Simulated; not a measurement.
### A hypothetical structure for Ga2HgSe2O2

The structure is monoclinic, space group C2 (No. 5). Conventional cell: a = 7.513 Å, b = 9.333 Å, c = 5.237 Å, α = 90.00°, β = 129.37°, γ = 90.00°. Hg has 2 O at 2.54 Å and 2 Se at 2.58 Å nearest. Nearest to Se lie 2 Ga at 2.39 to 2.43 Å and 1 Hg at 2.58 Å. Nearest to Ga lie 2 O at 1.83 Å and 2 Se at 2.43 Å. Nearest to Ga lie 2 O at 1.85 Å and 2 Se at 2.39 Å. O has 2 Ga at 1.83 to 1.85 Å and 1 Hg at 2.54 Å nearest. Farther neighbours and most contacts between anions are not listed.

```xyz
7
Lattice="3.7517 -4.6666 0.1923 3.7517 4.6666 0.1923 -3.5250 0.0000 3.8737" Properties=species:S:1:pos:R:3 pbc="T T T"
Hg    3.7517   -4.6127    0.1923
Se    3.7300   -1.2590    2.0496
Se    0.2485   -1.2590    2.2086
Ga    3.7517    0.3080    0.1923
Ga    1.9893    2.1472    2.1291
O     1.7840    1.2042    3.7036
O     2.1945    1.2042    0.5546
```

- method: DFT, r2SCAN, plane-wave PAW, files of the set soft_1, scalar-relativistic, no spin, cell and ions relaxed at zero pressure; PAW set soft_1 (and 1 further level or step)
- program: unnamed code
- settings of one run: cutoff 500 eV, 6×6×7 k-mesh, Fermi-Dirac occupations, smearing width 0.05 eV, PAW set soft 1
- cost: 2 runs, 7.1 min in all on 4 threads of Arm Neoverse V1, shared host (the runs of this entry)
- notes: Spin-orbit coupling is left out, which can matter for elements this heavy.
- space group, relaxed: C2
- conventional cell: a = 7.513, b = 9.333, c = 5.237 Å; α = 90.0°, β = 129.4°, γ = 90.0°
- volume per atom: 20.28 Å³ (guess 20.57)

Ga2HgSe2O2 relaxes to C2 with a = 7.513, b = 9.333 and c = 5.237 Å. The guessed volume was near the relaxed one.

[Logs are printed without paths, hosts, clocks, repeated set-up lines and the standing remarks that a program may print on its own settings, such as how far it seeks lower states.]

[Hosts, paths, dates, database ids (printed as entryN), source tags and the programs' standing remarks are cut or masked in the printed files.]
